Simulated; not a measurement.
## CaV2In2: relaxing a made-up structure

This structure for CaV2In2 is made up. Its elements were placed in a known structure type with a cell scaled to their sizes. What cell does the guess relax to, and how far off was it?

Method: DFT, PBEsol, plane-wave PAW, files of the set soft_1, scalar-relativistic, ferromagnetic start, cell and ions relaxed at zero pressure; PAW set soft_1, in the first sound run; inputs show where later runs differ.

**1. Set-up**

It takes space group I4/mmm (No. 139, tetragonal). Conventional cell: a = 3.964 Å, b = 3.964 Å, c = 12.884 Å, α = 90.00°, β = 90.00°, γ = 90.00°. In has 4 V at 2.46 Å nearest. Nearest to V lie 4 In at 2.46 Å and 4 Ca at 3.31 Å. Nearest to Ca lie 8 V at 3.31 Å. Farther neighbours are not listed.

**2. Relaxation of the guess**

The guess takes its coordinates from another compound and its volume from a rule, so the cell and any free coordinates are relaxed together.

input.yaml

```yaml
crystal:
  lattice:
    - [-1.982, 1.982, 6.442]
    - [1.982, -1.982, 6.442]
    - [1.982, 1.982, -6.442]
  atoms:
    - { symbol: In, position: [0.25, 0.75, 0.5] }
    - { symbol: In, position: [0.75, 0.25, 0.5] }
    - { symbol: V, position: [0.6367, 0.6367, 0.0], spin: 2.0 }
    - { symbol: V, position: [0.3633, 0.3633, 0.0], spin: 2.0 }
    - { symbol: Ca, position: [0.0, 0.0, 0.0] }
magnetization:
  spin_polarized: true
kpoints:
  mp_grid: { grid: [9, 9, 9] }
scf:
  occupations: { method: fermi_dirac, width: 0.05 }
hamiltonian:
  xc: pbesol
  pseudopotentials: { kind: paw, paw: { folder: soft_1 }, xc_functional: pbe }
relax:
  f_tol: 0.015
  max_steps: 70
  cell: {}
output:
  forces: true
  stress: true
```

Run with:

```sh
> dft run input.yaml --threads 4 --pin off --max-ram 8192MiB --backend cpu --events-out ev --progress --plain --runs-dir out
```

Numbers of over 12 decimals in the logs are rounded to 6 here.

The program printed:

```text
basis.fft_grid_basis auto: the FFT boxes are laid along the combinations [[1, 0, 1], [0, 1, 1], [0, 0, 1]] of the cell's own vectors, 3.964, 3.964 and 7.025 Å long. The dense box has 27×27×48 points. Along the cell's own vectors, as sized, it would have 48×48×48, 3.16 times as many. Of the 16 symmetry operations that the crystal satisfies within crystal.symmetry.tolerance (time reversal apart; of a slab, those that k [...]
Engine: dft, x86_64-unknown-linux-gnu
Pseudopotentials: kind: paw
Pseudopotential: In, paw, valence charge 13, recommended cutoff 420 eV (normal), soft_1/In.paw
Pseudopotential: V, paw, valence charge 13, recommended cutoff 420 eV (normal), soft_1/V.paw
Pseudopotential: Ca, paw, valence charge 10, recommended cutoff 420 eV (normal), soft_1/Ca.paw
Functional definition: PBEsol
  exchange = pbesol_x
  correlation = pbesol_c
Crystal: 5 atoms, lattice volume = 101.225 Å³
Basis set: ecut = 420 eV, 1977 PW (Γ), FFT grids on a1+a3, a2+a3, a3, exchange–correlation on 54×54×96 points (8 copies of the dense FFT grid, shifted against one another)
Bands: 40, of which v1, the nominal top of the filled ones, is band 31 counted from 1 (30 counted from 0)
Symmetry: 16 space group operations
Space group: I4/mmm (ITA 139), of the structure as read, at distance tolerance 4.7e-5 Å
Magnetic group: BNS 139.531 (UNI 1191), of the structure as read, at distance tolerance 4.7e-5 Å
k-points: 75 of 729
Non-local potential: In, projectors of the file, l = 0: 2, l = 1: 2, l = 2: 2, l = 3: 1
Non-local potential: V, projectors of the file, l = 0: 3, l = 1: 2, l = 2: 3, l = 3: 1
Non-local potential: Ca, projectors of the file, l = 0: 3, l = 1: 2, l = 2: 2
PAW form: soft (Blöchl's): semilocal exchange-correlation on the pseudo side does not see the compensation charge
PAW frozen core: In, regenerated for the run's functional, and the local potential with it (the file was generated under x = pbe(κ = 0.804, μ = 0.219515), c = pbe(β = 0.066725))
PAW frozen core: V, regenerated for the run's functional, and the local potential with it (the file was generated under x = pbe(κ = 0.804, μ = 0.219515), c = pbe(β = 0.066725))
PAW frozen core: Ca, regenerated for the run's functional, and the local potential with it (the file was generated under x = pbe(κ = 0.804, μ = 0.219515), c = pbe(β = 0.066725))
PAW one-centre angular grid: In, 590 points (default); XC on 64 Gauss nodes
PAW one-centre angular grid: V, 590 points (default); XC on 64 Gauss nodes
PAW one-centre angular grid: Ca, 110 points (default); XC on 64 Gauss nodes
Initial density: superposition of atomic densities (chi_scale 0.1, normalization cell, long waves kept (reshape's long-wave potential 0.02 eV rms))
Starting moments: Σ|m| = 4 μB on 2 of 5 sites
Initial wavefunctions: pseudopotential atomic-orbital guess
Functional: x = pbesol(κ = 0.804, μ = 0.123457), c = pbesol(β = 0.046)
SCF iter   1: F=—  HF=-18608.935041 eV  |F-HF|=—  |Δ(HF+E_count)|=         —  Δρ=3.10e-2 (↑3.10e-2 ↓2.26e-2)  dr2=4.85e0  dr2_m=1.27e-1  M=3.667 μB ∫|m|=3.808 μB  β_m=0.30  ethr=3.10e-3  ⟨swp⟩=9.1  Hψ=26629  notcnv=0  defer=6
Mixer restart at iter 1: flushing history
preconditioner: auto → Kerker (q_TF=auto, 2.514 Å⁻¹)  [metal: Δε(μ)=0.005 eV  Ē_g=11.910 eV  σ=0.050 eV  W_gap=0.03  n_scr=32 (ndim 8)  ℏωp=24.5 eV  f_vac=0.000  D(μ)=8.25/eV (n_scr^D=118)]
spin=Collinear: Kerker preconditioning applied to the charge; magnetization (m = ρ↑ − ρ↓) channel mixes plain (no charge-response kernel on spin).
SCF iter   2: F=—  HF=-18608.124646 eV  |F-HF|=—  |Δ(HF+E_count)|=   8.10e-1  Δρ=1.65e-2 (↑1.65e-2 ↓1.50e-2)  dr2=1.81e0  dr2_m=3.47e-2  M=3.879 μB ∫|m|=4.016 μB  β_m=0.46  ethr=3.10e-3  ⟨swp⟩=3.0  Hψ=11158  notcnv=0  defer=175
SCF iter   3: F=—  HF=-18608.705775 eV  |F-HF|=—  |Δ(HF+E_count)|=   5.81e-1  Δρ=1.15e-2 (↑1.15e-2 ↓6.91e-3)  dr2=3.79e-1  dr2_m=2.26e-2  M=4.262 μB ∫|m|=4.400 μB  β_m=0.73  ethr=2.92e-3  ⟨swp⟩=2.1  Hψ=10030  notcnv=0  defer=175
SCF iter   4: F=—  HF=-18609.166456 eV  |F-HF|=—  |Δ(HF+E_count)|=   4.61e-1  Δρ=8.38e-3 (↑8.38e-3 ↓2.97e-3)  dr2=1.32e-1  dr2_m=2.10e-2  M=4.694 μB ∫|m|=4.849 μB  β_m=0.86  ethr=6.11e-4  ⟨swp⟩=2.6  Hψ=9835  notcnv=0  defer=146
SCF iter   5: F=—  HF=-18609.211741 eV  |F-HF|=—  |Δ(HF+E_count)|=         —  Δρ=5.08e-3 (↑3.41e-3 ↓5.08e-3)  dr2=1.60e-2  dr2_m=1.50e-2  M=5.133 μB ∫|m|=5.294 μB  β_m=0.86  ethr=2.13e-4  ⟨swp⟩=3.2  Hψ=10550  notcnv=0  defer=145
Mixer restart at iter 5: flushing history
SCF iter   6: F=—  HF=-18609.214542 eV  |F-HF|=—  |Δ(HF+E_count)|=   2.80e-3  Δρ=1.57e-3 (↑1.57e-3 ↓1.33e-3)  dr2=1.39e-3  dr2_m=1.70e-3  M=5.169 μB ∫|m|=5.339 μB  β_m=0.93  ethr=2.58e-5  ⟨swp⟩=2.0  Hψ=10510  notcnv=0  defer=151
SCF iter   7: F=—  HF=-18609.214569 eV  |F-HF|=—  |Δ(HF+E_count)|=   2.66e-5  Δρ=1.18e-3 (↑1.18e-3 ↓4.21e-4)  dr2=2.57e-3  dr2_m=2.03e-4  M=5.162 μB ∫|m|=5.337 μB  β_m=0.75  ethr=2.24e-6  ⟨swp⟩=2.0  Hψ=11471  notcnv=0  defer=145
SCF iter   8: F=—  HF=-18609.214329 eV  |F-HF|=—  |Δ(HF+E_count)|=   2.39e-4  Δρ=2.19e-4 (↑2.19e-4 ↓1.53e-4)  dr2=9.66e-5  dr2_m=1.52e-5  M=5.176 μB ∫|m|=5.351 μB  β_m=0.78  ethr=2.24e-6  ⟨swp⟩=2.0  Hψ=11201  notcnv=0  defer=150
SCF iter   9: F=—  HF=-18609.214343 eV  |F-HF|=—  |Δ(HF+E_count)|=   1.35e-5  Δρ=6.45e-5 (↑5.27e-5 ↓6.45e-5)  dr2=1.75e-5  dr2_m=8.70e-7  M=5.177 μB ∫|m|=5.352 μB  β_m=0.89  ethr=1.56e-7  ⟨swp⟩=2.4  Hψ=8564  notcnv=0  defer=150
SCF iter  10: F=—  HF=-18609.214348 eV  |F-HF|=—  |Δ(HF+E_count)|=   5.20e-6  Δρ=4.30e-5 (↑4.30e-5 ↓2.16e-5)  dr2=6.34e-6  dr2_m=3.16e-7  M=5.179 μB ∫|m|=5.355 μB  β_m=0.95  ethr=2.82e-8  ⟨swp⟩=2.0  Hψ=7112  notcnv=0  defer=150
SCF iter  11: F=—  HF=-18609.214347 eV  |F-HF|=—  |Δ(HF+E_count)|=   6.59e-7  Δρ=3.41e-5 (↑3.41e-5 ↓6.27e-6)  dr2=1.23e-6  dr2_m=2.94e-7  M=5.178 μB ∫|m|=5.354 μB  β_m=0.97  ethr=1.02e-8  ⟨swp⟩=2.0  Hψ=8681  notcnv=0  defer=150
SCF iter  12: F=—  HF=-18609.214348 eV  |F-HF|=—  |Δ(HF+E_count)|=   3.52e-7  Δρ=1.51e-5 (↑1.51e-5 ↓2.97e-6)  dr2=2.46e-7  dr2_m=6.00e-8  M=5.178 μB ∫|m|=5.354 μB  β_m=0.98  ethr=1.98e-9  ⟨swp⟩=2.0  Hψ=7076  notcnv=0  defer=150
SCF iter  13: F=—  HF=-18609.214348 eV  |F-HF|=—  |Δ(HF+E_count)|=   1.51e-9  Δρ=8.34e-7 (↑8.34e-7 ↓5.30e-7)  dr2=1.91e-9  dr2_m=9.04e-11  M=5.178 μB ∫|m|=5.354 μB  β_m=0.99  ethr=3.97e-10  ⟨swp⟩=2.0  Hψ=7274  notcnv=0  defer=150
SCF iter  14: F=-18609.214348 eV  HF=-18609.214348 eV  |F-HF|=9.02e-10  |Δ(HF+E_count)|=  9.46e-11  Δρ=7.63e-7 (↑7.63e-7 ↓2.76e-7)  dr2=1.24e-9  dr2_m=8.39e-11  M=5.178 μB ∫|m|=5.354 μB  ethr=3.08e-12  ⟨swp⟩=1.0  Hψ=17071  notcnv=0
[...]
relax step   9: F+E_penalty+E_count = -18614.34733600 eV  Δ(F+E_penalty+E_count) = -5.894e-6 eV  max|allowed force component| = 6.657e-3 eV/Å  Δτ_max = 0.0001 Å  P = +0.027 GPa  Ω = 106.083 Å³  energy of the carried Pulay correction = -1.516e-3 eV  (7 SCF iters, dr2 threshold 2.35e-8 eV, accepted)
relax step  10: F+E_penalty+E_count = -18614.36020108 eV  Δ(F+E_penalty+E_count) = -1.287e-2 eV  max|allowed force component| = 2.098e-2 eV/Å  Δτ_max = 0.0000 Å  P = +0.173 GPa  Ω = 106.083 Å³  stress off target by 2.71e-1 GPa  SCF on the basis re-selected at this cell (its energy is not comparable with the rows above)  (11 SCF iters)
relax step  11: F+E_penalty+E_count = -18614.36049376 eV  Δ(F+E_penalty+E_count) = -2.927e-4 eV  max|allowed force component| = 1.238e-2 eV/Å  Δτ_max = 0.0006 Å  P = +0.085 GPa  Ω = 106.301 Å³  energy of the carried Pulay correction = -8.410e-5 eV  (8 SCF iters, dr2 threshold 1.83e-7 eV, accepted)
relax step  12: F+E_penalty+E_count = -18614.36050299 eV  Δ(F+E_penalty+E_count) = -9.231e-6 eV  max|allowed force component| = 1.625e-3 eV/Å  Δτ_max = 0.0008 Å  P = +0.001 GPa  Ω = 106.440 Å³  energy of the carried Pulay correction = -1.383e-4 eV  (8 SCF iters, dr2 threshold 2.62e-8 eV, accepted)
iter 1 solved again at ethr=6.99e-7 eV; its pass at ethr=3.10e-3 eV (dr2=4.34e-4 eV) is discarded
SCF iter   1: F=—  HF=-18614.360646 eV  |F-HF|=—  |Δ(HF+E_count)|=         —  Δρ=7.07e-5 (↑7.07e-5 ↓7.07e-5)  dr2=4.66e-7  dr2_m=9.54e-12  M=-0.000 μB ∫|m|=0.000 μB  β_m=0.65  ethr=6.99e-7  ⟨swp⟩=2.9  Hψ=39702  notcnv=0
eigensolver tolerance schedule: the retry pair's looser diagonalisation over-reported the residual by 930.07 of it (diagonalisation noise at 0.27 of the residual, at the tolerance the schedule requests for it); recorded, not acted on — ethr = c·dr2/N_el stays at c = 1.0e-1
preconditioner: auto → Kerker (q_TF=auto, 2.276 Å⁻¹)  [metal: Δε(μ)=0.047 eV  Ē_g=12.858 eV  σ=0.050 eV  W_gap=0.23  n_scr=22 (ndim 8)  ℏωp=23.9 eV  f_vac=0.000  D(μ)=3.44/eV (n_scr^D=32)]
spin=Collinear: Kerker preconditioning applied to the charge; magnetization (m = ρ↑ − ρ↓) channel mixes plain (no charge-response kernel on spin).
SCF iter   2: F=—  HF=-18614.360648 eV  |F-HF|=—  |Δ(HF+E_count)|=   2.46e-6  Δρ=2.53e-5 (↑2.53e-5 ↓2.53e-5)  dr2=5.98e-8  dr2_m=2.87e-12  M=-0.000 μB ∫|m|=0.000 μB  β_m=0.65  ethr=7.51e-10  ⟨swp⟩=2.0  Hψ=10286  notcnv=0
SCF iter   3: F=—  HF=-18614.360648 eV  |F-HF|=—  |Δ(HF+E_count)|=   1.21e-7  Δρ=6.49e-7 (↑6.18e-7 ↓6.49e-7)  dr2=1.39e-9  dr2_m=6.62e-13  M=-0.000 μB ∫|m|=0.000 μB  β_m=0.65  ethr=9.64e-11  ⟨swp⟩=1.1  Hψ=6012  notcnv=0
SCF iter   4: F=—  HF=-18614.360649 eV  |F-HF|=—  |Δ(HF+E_count)|=   4.87e-7  Δρ=4.62e-7 (↑4.40e-7 ↓4.62e-7)  dr2=1.34e-9  dr2_m=3.00e-13  M=-0.000 μB ∫|m|=0.000 μB  β_m=0.83  ethr=2.24e-12  ⟨swp⟩=2.0  Hψ=10402  notcnv=0
SCF iter   5: F=—  HF=-18614.360649 eV  |F-HF|=—  |Δ(HF+E_count)|=   4.50e-9  Δρ=3.37e-7 (↑3.29e-7 ↓3.37e-7)  dr2=1.02e-9  dr2_m=3.83e-14  M=-0.000 μB ∫|m|=0.000 μB  β_m=0.91  ethr=2.16e-12  ⟨swp⟩=2.0  Hψ=7423  notcnv=0
SCF iter   6: F=—  HF=-18614.360649 eV  |F-HF|=—  |Δ(HF+E_count)|=  8.55e-10  Δρ=3.79e-7 (↑3.74e-7 ↓3.79e-7)  dr2=6.39e-10  dr2_m=1.55e-14  M=0.000 μB ∫|m|=0.000 μB  β_m=0.82  ethr=1.64e-12  ⟨swp⟩=2.3  Hψ=10805  notcnv=0
SCF iter   7: F=—  HF=-18614.360649 eV  |F-HF|=—  |Δ(HF+E_count)|=   1.38e-9  Δρ=5.39e-8 (↑5.38e-8 ↓5.39e-8)  dr2=8.42e-12  dr2_m=1.49e-17  M=0.000 μB ∫|m|=0.000 μB  β_m=0.91  ethr=1.03e-12  ⟨swp⟩=2.0  Hψ=10578  notcnv=0
SCF iter   8: F=—  HF=-18614.360649 eV  |F-HF|=—  |Δ(HF+E_count)|=  3.64e-11  Δρ=2.36e-8 (↑2.36e-8 ↓2.33e-8)  dr2=1.84e-12  dr2_m=2.44e-17  M=-0.000 μB ∫|m|=0.000 μB  β_m=0.94  ethr=1.00e-12  ⟨swp⟩=1.0  Hψ=6000  notcnv=0
SCF iter   9: F=-18614.360649 eV  HF=-18614.360649 eV  |F-HF|=3.64e-12  |Δ(HF+E_count)|=  7.28e-12  Δρ=1.82e-8 (↑1.82e-8 ↓1.80e-8)  dr2=2.30e-12  dr2_m=1.51e-17  M=-0.000 μB ∫|m|=0.000 μB  ethr=1.00e-12  ⟨swp⟩=2.0  Hψ=16800  notcnv=0
the starting moments were not kept: the SCF closed with an absolute magnetisation of 1.1e-8 μB, where they sum to 4 μB in size (2 sites). That is at most 0.1 of that sum. Measured as dr2_m measures the in/out step, that magnetisation stands 2.3e-17 eV from none, at or under the dr2_threshold of 5.0e-11 eV: it is no larger than a step whose dr2_m would equal this threshold.
SCF 13 converged in 9 iterations: F = -18614.360649 eV  dr2 = 2.30e-12
relax step  13: F+E_penalty+E_count = -18614.36064893 eV  Δ(F+E_penalty+E_count) = -1.459e-4 eV  max|allowed force component| = 1.815e-3 eV/Å  Δτ_max = 0.0000 Å  P = +0.000 GPa  Ω = 106.440 Å³  stress off target by 6.52e-3 GPa  SCF on the basis re-selected at this cell (its energy is not comparable with the rows above)  (9 SCF iters)
basis re-selected at this cell: Δ(F+E_penalty+E_count) = -1.459e-4 eV, ΔP = -0.001 GPa vs the last step (what re-selecting the basis moved, of the pressure what is left beyond the Pulay correction that the steps carried, after the strain that the cell walked since its last selection, with what the two solves' SCF thresholds leave and, on support functions, any second-order correction that the steps lacked; it is no m [...]
SCF converged after 9 iterations
Magnetization: -0.0000 μB (31.0000 up, 31.0000 down)
Absolute magnetization: 0.0000 μB (∫|ρ↑−ρ↓|, with the PAW one-centre terms)
Spin contamination: 0.0000 ħ² per cell (⟨S²⟩ above its minimum at these occupations)
Per-site moments (μB) at R_I (Å): [(4.7491994379224955e-11, 1.192443), (4.749205771457687e-11, 1.192443), (-2.223411507527924e-9, 0.715204), (-2.2234115675029386e-9, 0.715204), (-5.215278278693177e-10, 1.335201)]
Free energy (F): -18614.360649 eV
Harris-Foulkes:  -18614.360649 eV  (|F-HF|=3.64e-12)
Internal energy: -18614.332344 eV  (E = F + TS)
E sigma→0 (E₀):  -18614.346496 eV
Entropy (-TS):   -0.028305 eV (-5.661 meV/atom)
Fermi energy:    10.917163 eV
--- Per-component energies (eV) ---
  E_band       = -548.377180
  E_kinetic    = 1293.868146
  E_local      = -5673.391348  (includes V_loc(G=0)·N_el)
  E_nonlocal   = 932.897207
  E_hartree    = 2299.306391
  E_xc         = -638.349939
  E_vxc        = -627.351368  (∫ρ·V_xc dr)
  E_paw        = -11330.341863  (= ΣΔE_a)
  E_vpaw       = -1073.014874  (= ΣTr[D̂ρ^β])
  E_aug_tail   = 0.002368  (compensation charges beyond the density's cutoff)
  E_ewald      = -5499.213266
  E_core_change = 0.889960  (= ΣΔE_core)
  E_smearing   = -0.028305  (= −TS)
  E_closure    = 0.000000  (closes the sum)
  Σ components = -18614.360649   (vs F -18614.360649, Δ=0.00e0)
--- Forces (eV/Å), atoms counted from 1 ---
  atom   1  In     0.00000000    -0.00000000     0.00000000
  atom   2  In     0.00000000     0.00000000     0.00000000
  atom   3  V      0.00000000    -0.00000000    -0.00181550
  atom   4  V      0.00000000    -0.00000000     0.00181550
  atom   5  Ca     0.00000000     0.00000000    -0.00000000
  max |Σ_I F_I| component: 2.80e-17 eV/Å
--- Stress (GPa, compression-positive) ---
        0.003351      -0.000000      -0.000000
       -0.000000       0.003351      -0.000000
        0.000000      -0.000000      -0.006518
  P = ⅓ Tr σ = 0.0001 GPa (0.001 kbar)
--- Relaxed structure (11 steps of the walk, 10 accepted, 2 SCFs on fresh bases) ---
  F+E_penalty+E_count = -18614.36064893 eV   max|allowed force component| = 1.815e-3 eV/Å   (the final SCF, on the basis selected at the relaxed cell)
  cell:  # Å, volume = 106.4402 Å³
    - [-2.205184, 2.205184, 5.472125]
    - [2.205184, -2.205184, 5.472125]
    - [2.205184, 2.205184, -5.472125]
  atoms:
    - { symbol: In, position: [0.250000, 0.75, 0.5] }
    - { symbol: In, position: [0.75, 0.250000, 0.5] }
    - { symbol: V, position: [0.579212, 0.579212, 0] }
    - { symbol: V, position: [0.420788, 0.420788, 0] }
    - { symbol: Ca, position: [3.7931087336839607e-19, 3.7931087336839574e-19, 0] }
```

It took 98 s on 4 threads of Intel Xeon Platinum 8488C (Sapphire Rapids), shared host; peak memory 0.87 GiB; 6 min of CPU time.

The steps of the relaxation:

```
step  energy less that of the first step (eV)  largest force component (eV/Å)  pressure (GPa)  volume (Å³)
   1                                   0.0000                          5.1758           24.61       101.23
   2                                  -2.3684                          2.4111            7.72       109.89
   3                                  -3.1470                          0.9930            2.73       110.33
   4                                  -3.8308                          1.4884           -1.76       109.41
   5                                  -4.9151                          2.2851           -2.15       106.25
   6                                  -1.9435                         31.8031           24.65       103.00
   7                                  -5.0525                          1.7615           -1.61       106.34
   8                                  -5.1330                          0.0050            0.05       106.06
   9                                  -5.1330                          0.0067            0.03       106.08
 10*                                  -5.1459                          0.0210            0.17       106.08
  11                                  -5.1461                          0.0124            0.09       106.30
  12                                  -5.1462                          0.0016            0.00       106.44
 13*                                  -5.1463                          0.0018            0.00       106.44
```

Relaxation steps marked * repeat the geometry before them on a plane-wave basis chosen anew for their cell, so energy and pressure can jump there. Relaxation step 6 was tried and not accepted.

Forces are held to the 16 operations that the run works with; a distortion that breaks them can't arise in this run.

```
     cell as run  before   after   change
           a (Å)   7.025   6.298  -10.3 %
           b (Å)   7.025   6.298  -10.3 %
           c (Å)   7.025   6.298  -10.3 %
           α (°)  147.23  139.01   -5.6 %
           β (°)  147.23  139.01   -5.6 %
           γ (°)   47.03   59.36  +26.2 %
volume (Å³/atom)   20.25   21.29   +5.2 %
```

The atoms that moved most (Å, as changes of fractional coordinates times the final cell):

```
atom     dx     dy      dz  length
  V4  0.000  0.000   0.629   0.629
  V3  0.000  0.000  -0.629   0.629
```

The relaxed structure:

```cif
data_structure
_symmetry_space_group_name_H-M 'P 1'
_symmetry_Int_Tables_number 1
_cell_length_a 6.2984
_cell_length_b 6.2984
_cell_length_c 6.2984
_cell_angle_alpha 139.011
_cell_angle_beta 139.011
_cell_angle_gamma 59.358
_cell_volume 106.44
loop_
_atom_site_label
_atom_site_type_symbol
_atom_site_fract_x
_atom_site_fract_y
_atom_site_fract_z
_atom_site_occupancy
In1 In 0.25000 0.75000 0.50000 1
In2 In 0.75000 0.25000 0.50000 1
V3 V 0.57921 0.57921 0.00000 1
V4 V 0.42079 0.42079 0.00000 1
Ca5 Ca 0.00000 0.00000 0.00000 1
```

Numbers from this step:

```
free energy             : -18614.3606 eV
energy at zero smearing : -18614.3465 eV
smearing term TS        : 0.02831 eV
Fermi energy            : 10.92 eV
electrons               : 62
symmetry operations     : 16
pressure                : 6.12e-5 GPa
```

Shortest distances by pair of elements, guess and relaxed (not always the same contact):

```
 pair  guess (Å)  relaxed (Å)
  V–V      3.522        1.734
 In–V      2.462        2.891
In–In      2.803        3.119
 Ca–V      3.310        3.237
Ca–In      3.782        3.514
```

The relaxation ends with a largest force component of 0.0018 eV/Å and a pressure of 0.00 GPa. No moment survives the cycle: this start ends non-magnetic.

(Continued in part 2 of 2.)

[Logs are printed without paths, hosts, clocks, repeated set-up lines and the standing remarks that a program may print on its own settings, such as how far it seeks lower states.]

[Hosts, paths, dates, database ids (printed as entryN), source tags and the programs' standing remarks are cut or masked in the printed files.]
